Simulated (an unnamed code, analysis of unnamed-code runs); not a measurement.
# VCrO4 (Cmcm): a line between two O sites for an added hole

Question: does an added hole stay on the O atom where it is started in VCrO4 (Cmcm), and if so, how high is the barrier for a hop to another O site nearby? Model: a cell of 48 host atoms.

Calculated with the unnamed code; plane-wave PAW DFT, PBEsol+U; relaxation of all atoms of a supercell at fixed charge in a uniform background; PAW set soft_1.

## 1. Set-up

The cell holds 48 atoms: 8 V, 8 Cr and 32 O. Its edges and angles: a = 10.245 Å, b = 8.210 Å, c = 9.968 Å, α = 67.8°, β = 47.9°, γ = 64.3°. It derives from VCrO4 (space group Cmcm). Nearest the centre at fractional (0.493, 0.257, 0.743): V4 at 0.99 Å, O42 at 1.33 Å, O40 at 1.33 Å, Cr12 at 2.47 Å, Cr14 at 2.47 Å, O24 at 2.49 Å, O26 at 2.49 Å, O25 at 2.50 Å.

Hubbard terms: V d 4.5 eV, Cr d 4.5 eV, O p 6.0 eV. They were chosen, not fitted, to curb self-interaction in the shells named, the trial site's among them. The two sites are O40 and O42. The cell's shortest repeat is 8.2 Å. The host's moments were started antiferromagnetic in the unit cell, high spin.

## 2. The cell without the carrier

The neutral cell is relaxed first, from small random displacements, so that bond lengths and moments with the carrier can be set beside those of a relaxed cell without it.

The input, neutral.relax/input.yaml:

```yaml
crystal:
  lattice:
    - [0.0, 8.27410841, 6.04108019]
    - [5.55936973, -2.3e-07, 6.04108051]
    - [5.55936973, 8.27410864, -3.2e-07]
  atoms:
    - { symbol: V, position: [0.05276, 0.69724, 0.30276] }
    - { symbol: V, position: [0.05276, 0.69724, 0.80276] }
    - { symbol: V, position: [0.55276, 0.19724, 0.30276] }
    - { symbol: V, position: [0.55276, 0.19724, 0.80276] }
    - { symbol: V, position: [0.44724, 0.80276, 0.19724] }
    - { symbol: V, position: [0.44724, 0.80276, 0.69724] }
    - { symbol: V, position: [0.94724, 0.30276, 0.19724] }
    - { symbol: V, position: [0.94724, 0.30276, 0.69724] }
    - { symbol: Cr, position: [0.0, 0.0, 0.0], spin: 3.0 }
    - { symbol: Cr, position: [0.0, 0.0, 0.5], spin: 3.0 }
    - { symbol: Cr, position: [0.5, 0.5, 0.0], spin: 3.0 }
    - { symbol: Cr, position: [0.5, 0.5, 0.5], spin: 3.0 }
    - { symbol: Cr, position: [0.25, 0.25, 0.25], spin: -3.0 }
    - { symbol: Cr, position: [0.25, 0.25, 0.75], spin: -3.0 }
    - { symbol: Cr, position: [0.75, 0.75, 0.25], spin: -3.0 }
    - { symbol: Cr, position: [0.75, 0.75, 0.75], spin: -3.0 }
    - { symbol: O, position: [0.253251, 0.996748, 0.268516] }
    - { symbol: O, position: [0.253251, 0.996748, 0.768516] }
    - { symbol: O, position: [0.753251, 0.496748, 0.268516] }
    - { symbol: O, position: [0.753251, 0.496748, 0.768516] }
    - { symbol: O, position: [0.246749, 0.503252, 0.231484] }
    - { symbol: O, position: [0.246749, 0.503252, 0.731484] }
    - { symbol: O, position: [0.746749, 0.003252, 0.231484] }
    - { symbol: O, position: [0.746749, 0.003252, 0.731484] }
    - { symbol: O, position: [0.481485, 0.268516, 0.496748] }
    - { symbol: O, position: [0.481485, 0.268516, 0.996748] }
    - { symbol: O, position: [0.981485, 0.768516, 0.496748] }
    - { symbol: O, position: [0.981485, 0.768516, 0.996748] }
    - { symbol: O, position: [0.018515, 0.231484, 0.003252] }
    - { symbol: O, position: [0.018515, 0.231484, 0.503252] }
    - { symbol: O, position: [0.518515, 0.731484, 0.003252] }
    - { symbol: O, position: [0.518515, 0.731484, 0.503252] }
    - { symbol: O, position: [0.116895, 0.352868, 0.147132] }
    - { symbol: O, position: [0.116895, 0.352868, 0.647132] }
    - { symbol: O, position: [0.616895, 0.852868, 0.147132] }
    - { symbol: O, position: [0.616895, 0.852868, 0.647132] }
    - { symbol: O, position: [0.102868, 0.866895, 0.133105] }
    - { symbol: O, position: [0.102868, 0.866895, 0.633105] }
    - { symbol: O, position: [0.602868, 0.366895, 0.133105] }
    - { symbol: O, position: [0.602868, 0.366895, 0.633105] }
    - { symbol: O, position: [0.383105, 0.147132, 0.352868] }
    - { symbol: O, position: [0.383105, 0.147132, 0.852868] }
    - { symbol: O, position: [0.883105, 0.647132, 0.352868] }
    - { symbol: O, position: [0.883105, 0.647132, 0.852868] }
    - { symbol: O, position: [0.397132, 0.633105, 0.366895] }
    - { symbol: O, position: [0.397132, 0.633105, 0.866895] }
    - { symbol: O, position: [0.897132, 0.133105, 0.366895] }
    - { symbol: O, position: [0.897132, 0.133105, 0.866895] }
basis:
  ecutwfc: 420
  xc_grid: 2
hamiltonian:
  xc: pbesol
  hubbard:
    sites:
      - { species: V, l: d, u_eff: 4.5 }
      - { species: Cr, l: d, u_eff: 4.5 }
      - { species: O, l: p, u_eff: 6.0 }
    projectors: ortho-atomic
  pseudopotentials: { kind: paw, paw: { folder: soft_1 }, xc_functional: pbe }
kpoints:
  mp_grid: { grid: [1, 1, 1] }
magnetization:
  spin_polarized: true
  initial_magnetization: 0
  spin_locking: { lock_magnetization: hard }
scf:
  occupations: { method: fermi_dirac, width: 0.01 }
  max_iter: 120
  lower_state_search: "off"
output:
  forces: true
relax:
  f_tol: 0.02
  max_steps: 70
  random_displacement: { amplitude: 0.04, seed: 7983 }
checkpoint:
  write: "../neutral.relax.run"
  compress: false
  write_wavefunctions: true
  write_every: 100000
```

Started as:

```console
$ dft run input.yaml --threads 4 --pin off --max-ram 9420MiB --backend cpu --events-out ev --progress --plain --runs-dir out
```

Numbers of over 12 decimals in the logs are rounded to 6 here.

Output:

```text
[... repeated set-up lines and file paths are left out, and long positions are rounded to six places ...]
Engine: dft, x86_64-unknown-linux-gnu
Pseudopotentials: kind: paw
Pseudopotential: V, paw, valence charge 13, recommended cutoff 420 eV (normal), soft_1/V.paw
Pseudopotential: Cr, paw, valence charge 14, recommended cutoff 420 eV (normal), soft_1/Cr.paw
Pseudopotential: O, paw, valence charge 6, recommended cutoff 420 eV (normal), soft_1/O.paw
Functional definition: PBEsol
  exchange = pbesol_x
  correlation = pbesol_c
Crystal: 48 atoms, lattice volume = 555.765 Å³
Basis set: ecut = 420 eV, 10849 PW (Γ), exchange–correlation on 144×120×144 points (8 copies of the dense FFT grid, shifted against one another)
Bands: 252, of which v1, the nominal top of the filled ones, is band 204 counted from 1 (203 counted from 0)
Symmetry: 1 space group operations
k-points: 1
Non-local potential: V, projectors of the file, l = 0: 3, l = 1: 2, l = 2: 3, l = 3: 1
Non-local potential: Cr, projectors of the file, l = 0: 3, l = 1: 2, l = 2: 3, l = 3: 1
Non-local potential: O, projectors of the file, l = 0: 2, l = 1: 2, l = 2: 1
PAW form: soft (Blöchl's): semilocal exchange-correlation on the pseudo side does not see the compensation charge
PAW frozen core: V, regenerated for the run's functional, and the local potential with it (the file was generated under x = pbe(κ = 0.804, μ = 0.219515), c = pbe(β = 0.066725))
PAW frozen core: Cr, regenerated for the run's functional, and the local potential with it (the file was generated under x = pbe(κ = 0.804, μ = 0.219515), c = pbe(β = 0.066725))
[...]
atom  25  O     -0.00015677    -0.00205738     0.00119231
  atom  26  O     -0.00052792    -0.00107826     0.00032450
  [... 13 atoms left out ...]
  atom  40  O     -0.00038704    -0.00058408    -0.00085394
  [... 1 atom left out ...]
  atom  42  O     -0.00030412    -0.00029740     0.00050000
  [... 3 atoms left out ...]
  atom  46  O     -0.00043277    -0.00032964     0.00138816
  [... 2 atoms left out ...]
  max |Σ_I F_I| component: 2.64e-5 eV/Å
--- Band table (eV) ---
  k-point 0 ↑: bands = ["-66.2519", "-66.2519", "-66.2511", "-66.2508", [... 244 left out ...] "11.1764", "11.1939", "11.2201", "11.2202"]
  k-point 0 ↓: bands = ["-66.2522", "-66.2518", "-66.2514", "-66.2510", [... 244 left out ...] "11.1764", "11.1940", "11.2200", "11.2201"]
Occupation matrices written to <dir>
--- Relaxed structure (5 steps of the walk, 5 accepted, 0 SCFs on fresh bases) ---
  F+E_penalty+E_count = -67704.02729359 eV   max|allowed force component| = 2.757e-3 eV/Å
  atoms:
    - { symbol: V, position: [0.053257, 0.696971, 0.302778] }
    - { symbol: V, position: [0.053290, 0.696957, 0.802770] }
    [... 1 atom left out ...]
    - { symbol: V, position: [0.553259, 0.196950, 0.802803] }
    [... 7 atoms left out ...]
    - { symbol: Cr, position: [0.500438, 0.499776, 0.499974] }
    [... 1 atom left out ...]
    - { symbol: Cr, position: [0.250434, 0.249787, 0.749958] }
    [... 7 atoms left out ...]
    - { symbol: O, position: [0.245781, 0.504447, 0.730224] }
    [... 1 atom left out ...]
    - { symbol: O, position: [0.745767, 0.004469, 0.730180] }
    - { symbol: O, position: [0.480707, 0.269505, 0.495308] }
    - { symbol: O, position: [0.480674, 0.269529, 0.995302] }
    [... 13 atoms left out ...]
    - { symbol: O, position: [0.601352, 0.365995, 0.633786] }
    [... 1 atom left out ...]
    - { symbol: O, position: [0.384219, 0.148874, 0.850902] }
    [... 3 atoms left out ...]
    - { symbol: O, position: [0.399498, 0.633594, 0.866163] }
    [... 2 atoms left out ...]
[key lines of the parts left out:]
SCF converged after 2 iterations
Magnetization: 0.0000 μB (204.0000 up, 204.0000 down)
Free energy (F): -67704.027294 eV
Fermi energy:    6.875972 (↑ 6.876015, ↓ 6.875928) eV
```

Wall time 24 s (4 threads of INTEL XEON PLATINUM 8581C at 2.10GHz (Emerald Rapids), shared host); peak memory 1.3 GiB; 88 s of CPU time.

The largest displacement from an ideal site is 0.022 Å.

## 3. The hole on the first site

The nearest neighbour or neighbours of the site start displaced and the site's starting moment is changed by the carrier's spin, since a carrier doesn't trap itself in the undistorted lattice.

The input, A.relax/input.yaml:

```yaml
crystal:
  lattice:
    - [0.0, 8.27410841, 6.04108019]
    - [5.55936973, -2.3e-07, 6.04108051]
    - [5.55936973, 8.27410864, -3.2e-07]
  atoms:
    - { symbol: V, position: [0.053257, 0.696971, 0.302778] }
    - { symbol: V, position: [0.05329, 0.696957, 0.80277] }
    - { symbol: V, position: [0.55328, 0.196952, 0.302796] }
    - { symbol: V, position: [0.547268, 0.176456, 0.823297] }
    - { symbol: V, position: [0.447599, 0.802606, 0.197133] }
    - { symbol: V, position: [0.447581, 0.802627, 0.697131] }
    - { symbol: V, position: [0.947585, 0.30263, 0.197114] }
    - { symbol: V, position: [0.947622, 0.302617, 0.697104] }
    - { symbol: Cr, position: [0.000417, -0.00021, -4.9e-05], spin: 3.0 }
    - { symbol: Cr, position: [0.00043, -0.000203, 0.499942], spin: 3.0 }
    - { symbol: Cr, position: [0.500428, 0.499785, -4.0e-05], spin: 3.0 }
    - { symbol: Cr, position: [0.489902, 0.513291, 0.486459], spin: 3.0 }
    - { symbol: Cr, position: [0.250433, 0.249781, 0.249963], spin: -3.0 }
    - { symbol: Cr, position: [0.250434, 0.249787, 0.749958], spin: -3.0 }
    - { symbol: Cr, position: [0.750429, 0.749786, 0.249955], spin: -3.0 }
    - { symbol: Cr, position: [0.750439, 0.749784, 0.749955], spin: -3.0 }
    - { symbol: O, position: [0.255104, 0.995106, 0.269719] }
    - { symbol: O, position: [0.25508, 0.995115, 0.769726] }
    - { symbol: O, position: [0.755089, 0.495133, 0.269717] }
    - { symbol: O, position: [0.755116, 0.495114, 0.76973] }
    - { symbol: O, position: [0.245741, 0.504466, 0.230217] }
    - { symbol: O, position: [0.245781, 0.504447, 0.730224] }
    - { symbol: O, position: [0.74577, 0.004451, 0.23019] }
    - { symbol: O, position: [0.745767, 0.004469, 0.73018] }
    - { symbol: O, position: [0.480707, 0.269505, 0.495308] }
    - { symbol: O, position: [0.480674, 0.269529, 0.995302] }
    - { symbol: O, position: [0.980684, 0.769568, 0.495258] }
    - { symbol: O, position: [0.98069, 0.769535, 0.995282] }
    - { symbol: O, position: [0.020165, 0.230054, 0.004607] }
    - { symbol: O, position: [0.020198, 0.230024, 0.50462] }
    - { symbol: O, position: [0.520193, 0.73003, 0.004623] }
    - { symbol: O, position: [0.520169, 0.730061, 0.504619] }
    - { symbol: O, position: [0.116589, 0.350703, 0.149083] }
    - { symbol: O, position: [0.116664, 0.350702, 0.64901] }
    - { symbol: O, position: [0.616617, 0.850719, 0.149037] }
    - { symbol: O, position: [0.616599, 0.850717, 0.649057] }
    - { symbol: O, position: [0.101342, 0.865999, 0.133755] }
    - { symbol: O, position: [0.101352, 0.865988, 0.633744] }
    - { symbol: O, position: [0.601339, 0.365971, 0.133755] }
    - { symbol: O, position: [0.601352, 0.365995, 0.633786], spin: 1.0 }
    - { symbol: O, position: [0.384261, 0.148865, 0.350876] }
    - { symbol: O, position: [0.384219, 0.148874, 0.850902] }
    - { symbol: O, position: [0.884204, 0.648879, 0.350917] }
    - { symbol: O, position: [0.884252, 0.648871, 0.850878] }
    - { symbol: O, position: [0.399512, 0.633567, 0.366149] }
    - { symbol: O, position: [0.399498, 0.633594, 0.866163] }
    - { symbol: O, position: [0.899484, 0.133601, 0.366137] }
    - { symbol: O, position: [0.899521, 0.133592, 0.866132] }
total_charge: 1
basis:
  ecutwfc: 420
  xc_grid: 2
hamiltonian:
  xc: pbesol
  hubbard:
    sites:
      - { species: V, l: d, u_eff: 4.5 }
      - { species: Cr, l: d, u_eff: 4.5 }
      - { species: O, l: p, u_eff: 6.0 }
    projectors: ortho-atomic
  pseudopotentials: { kind: paw, paw: { folder: soft_1 }, xc_functional: pbe }
kpoints:
  mp_grid: { grid: [1, 1, 1] }
magnetization:
  spin_polarized: true
  initial_magnetization: 1
  spin_locking: { lock_magnetization: hard }
scf:
  occupations: { method: fermi_dirac, width: 0.01 }
  max_iter: 120
  lower_state_search: "off"
output:
  forces: true
relax:
  f_tol: 0.015
  max_steps: 70
  escape_saddle: false
checkpoint:
  write: "../A.relax.run"
  compress: false
  write_wavefunctions: true
  write_every: 100000
```

Output:

```text
[...]
Crystal: 48 atoms, lattice volume = 555.765 Å³
Basis set: ecut = 420 eV, 10849 PW (Γ), exchange–correlation on 144×120×144 points (8 copies of the dense FFT grid, shifted against one another)
Bands: 252, of which v1, the nominal top of the filled ones, is band 204 counted from 1 (203 counted from 0)
Symmetry: 1 space group operations
[...]
k-points: 1
[...]
Starting moments: Σ|m| = 25 μB on 9 of 48 sites
[...]
SCF iter   1: F=—  HF=-67684.663087 eV  |F-HF|=—  |Δ(HF+E_count)|=         —  Δρ=4.84e-2 (↑4.62e-2 ↓4.84e-2)  dr2=3.54e1  dr2_m=2.66e0  M=1.000 μB ∫|m|=28.571 μB  β_m=0.30  ethr=3.10e-3  ⟨swp⟩=6.0  Hψ=1608  notcnv=0  defer=12
[...]
SCF iter  12: F=-67709.314239 eV  HF=-67709.314238 eV  |F-HF|=9.67e-7  |Δ(HF+E_count)|=   1.09e-5  Δρ=3.81e-5 (↑2.49e-5 ↓3.81e-5)  dr2=5.54e-6  dr2_m=4.01e-6  M=1.000 μB ∫|m|=27.121 μB  ethr=1.38e-9  ⟨swp⟩=2.0  Hψ=1621  notcnv=0
SCF 1 converged in 12 iterations: F = -67709.314239 eV  dr2 = 5.54e-6
[...]
relax step   1: F+E_penalty+E_count = -67709.31423933 eV  Δ(F+E_penalty+E_count) = +0.000e0 eV  max|allowed force component| = 4.036e0 eV/Å  Δτ_max = 0.0000 Å  (12 SCF iters, dr2 threshold 5.63e-6 eV, accepted)
[...]
relax step   2: F+E_penalty+E_count = -67709.66232366 eV  Δ(F+E_penalty+E_count) = -3.481e-1 eV  max|allowed force component| = 1.957e0 eV/Å  Δτ_max = 0.1091 Å  (7 SCF iters, dr2 threshold 1.00e-4 eV, accepted)
relax step   3: F+E_penalty+E_count = -67708.69174103 eV  Δ(F+E_penalty+E_count) = +9.706e-1 eV  max|allowed force component| = 2.316e0 eV/Å  Δτ_max = 0.1670 Å  (9 SCF iters, dr2 threshold 1.00e-4 eV, rejected (line search))
relax step   4: F+E_penalty+E_count = -67709.80189788 eV  Δ(F+E_penalty+E_count) = -1.396e-1 eV  max|allowed force component| = 1.858e-1 eV/Å  Δτ_max = 0.0764 Å  (15 SCF iters, accepted)
relax step   5: F+E_penalty+E_count = -67709.80619654 eV  Δ(F+E_penalty+E_count) = -4.299e-3 eV  max|allowed force component| = 2.986e-2 eV/Å  Δτ_max = 0.0130 Å  (7 SCF iters, dr2 threshold 2.16e-6 eV, accepted)
SCF iter   1: F=—  HF=-67709.807398 eV  |F-HF|=—  |Δ(HF+E_count)|=         —  Δρ=2.69e-4 (↑2.24e-4 ↓2.69e-4)  dr2=4.46e-4  dr2_m=1.15e-4  M=1.000 μB ∫|m|=27.113 μB  β_m=0.30  ethr=1.11e-6  ⟨swp⟩=4.0  Hψ=1157  notcnv=0  defer=85
[...]
SCF iter   9: F=-67709.806628 eV  HF=-67709.806628 eV  |F-HF|=1.64e-9  |Δ(HF+E_count)|=   2.04e-8  Δρ=1.52e-6 (↑1.52e-6 ↓1.21e-6)  dr2=8.77e-9  dr2_m=7.02e-9  M=1.000 μB ∫|m|=27.111 μB  ethr=2.46e-11  ⟨swp⟩=3.0  Hψ=1675  notcnv=0
SCF 6 converged in 9 iterations: F = -67709.806628 eV  dr2 = 8.77e-9
relax step   6: F+E_penalty+E_count = -67709.80662826 eV  Δ(F+E_penalty+E_count) = -4.317e-4 eV  max|allowed force component| = 1.349e-2 eV/Å  Δτ_max = 0.0050 Å  (9 SCF iters, accepted)
NSCF: frozen V_eff on 1 k-points
[...]
SCF converged after 9 iterations
Stability checked in part: among states of this total moment the steps that led to this state did not find it unstable. No probe was made; neither looks for a lower state of another moment (fixed_total_moment; see scf.lower_state_search)
Magnetization: 1.0000 μB (204.0000 up, 203.0000 down)
Absolute magnetization: 27.2031 μB (∫|ρ↑−ρ↓|, with the PAW one-centre terms)
[...]
Per-site moments (μB) at R_I (Å): [(-0.00262909, 0.680301), (-0.000135567, 0.680803), (-0.000135698, 0.680803), [... 45 left out ...]
Free energy (F): -67709.806628 eV
[...]
Internal energy: -67709.806628 eV  (E = F + TS)
E sigma→0 (E₀):  -67709.806628 eV
Fermi energy:    6.131272 (↑ 6.653890, ↓ 6.130665) eV
[...]
--- Forces (eV/Å), atoms counted from 1 ---
  atom   1  V      0.00000322    -0.00292725     0.00051306
  atom   2  V     -0.00310926     0.00316266     0.00011510
  [... 1 atom left out ...]
  atom   4  V      0.00001588    -0.00080648     0.00881395
  [... 7 atoms left out ...]
  atom  12  Cr     0.00000398    -0.00873320     0.00966513
  [... 1 atom left out ...]
  atom  14  Cr     0.00000076    -0.00272147     0.00363134
  [... 7 atoms left out ...]
  atom  22  O      0.00288977    -0.00087365    -0.00284291
  [... 1 atom left out ...]
  atom  24  O     -0.00321657     0.00458648    -0.00620615
  atom  25  O     -0.00289273    -0.00085780    -0.00284325
  atom  26  O      0.00322133     0.00460539    -0.00623755
  [... 6 atoms left out ...]
  atom  33  O     -0.00052053    -0.00048113    -0.00212150
  [... 6 atoms left out ...]
  atom  40  O     -0.00001633    -0.00527198    -0.00099114
  [... 1 atom left out ...]
  atom  42  O      0.00000866     0.00442832    -0.00328688
  [... 6 atoms left out ...]
  max |Σ_I F_I| component: 3.31e-5 eV/Å
--- Band table (eV) ---
[...]
Occupation matrices written to <dir>
--- Relaxed structure (6 steps of the walk, 5 accepted, 0 SCFs on fresh bases) ---
  F+E_penalty+E_count = -67709.80662826 eV   max|allowed force component| = 1.349e-2 eV/Å
  atoms:
    - { symbol: V, position: [0.052056, 0.697026, 0.302720] }
    - { symbol: V, position: [0.053499, 0.696119, 0.802611] }
    [... 1 atom left out ...]
    - { symbol: V, position: [0.555152, 0.188300, 0.811446] }
    [... 7 atoms left out ...]
    - { symbol: Cr, position: [0.496342, 0.506797, 0.492949] }
    [... 1 atom left out ...]
    - { symbol: Cr, position: [0.250564, 0.249796, 0.749951] }
    [... 7 atoms left out ...]
    - { symbol: O, position: [0.248912, 0.503636, 0.728990] }
    [... 1 atom left out ...]
    - { symbol: O, position: [0.741219, 0.002154, 0.737621] }
    - { symbol: O, position: [0.481790, 0.270757, 0.496111] }
    - { symbol: O, position: [0.481248, 0.262126, 0.997591] }
    [... 6 atoms left out ...]
    - { symbol: O, position: [0.115101, 0.349376, 0.150594] }
    [... 6 atoms left out ...]
    - { symbol: O, position: [0.618417, 0.377619, 0.622129] }
    [... 1 atom left out ...]
    - { symbol: O, position: [0.389861, 0.149619, 0.850126] }
    [... 6 atoms left out ...]
```

The job ended after 34 s (4 threads; peak memory 1.3 GiB; 2.1 min of CPU time).

Step by step:

```csv
step,energy less that of the first step (eV),largest force component (eV/Å)
1,0.0000,4.0358
2,-0.3481,1.9565
3,0.6225,2.3157
4,-0.4877,0.1858
5,-0.4920,0.0299
6,-0.4924,0.0135
```

Relaxation step 3 was tried and not accepted.

The atoms that moved most (Å):

```csv
atom,dx,dy,dz,length
O40,0.000,0.045,0.173,0.179
V4,0.000,-0.033,0.119,0.124
Cr12,0.000,0.107,0.000,0.107
O46,-0.101,-0.005,-0.022,0.104
O47,0.101,-0.005,-0.022,0.104
O45,0.000,-0.053,-0.030,0.061
O42,0.000,0.040,0.039,0.056
O24,0.029,0.024,-0.041,0.056
```

The moves above count from the input, in which the site's nearest neighbours were already displaced; the distances below compare with the cell without the carrier.

Distances from O40 without and with the hole:

```csv
atom,without (Å),with (Å)
V4,1.65,1.85
Cr12,1.95,2.08
O42,2.62,2.76
O46,2.82,2.69
O47,2.82,2.69
```

The largest changes of the moments are 0.80 μB on O40, -0.12 μB on V4 and -0.04 μB on Cr12. The largest part sits on the chosen site.

(Continued in part 2 of 2.)

[Logs are printed without paths, hosts, clocks, repeated set-up lines and the standing remarks that a program may print on its own settings, such as how far it seeks lower states.]

[Hosts, paths, dates, database ids (printed as entryN), source tags and the programs' standing remarks are cut or masked in the printed files.]
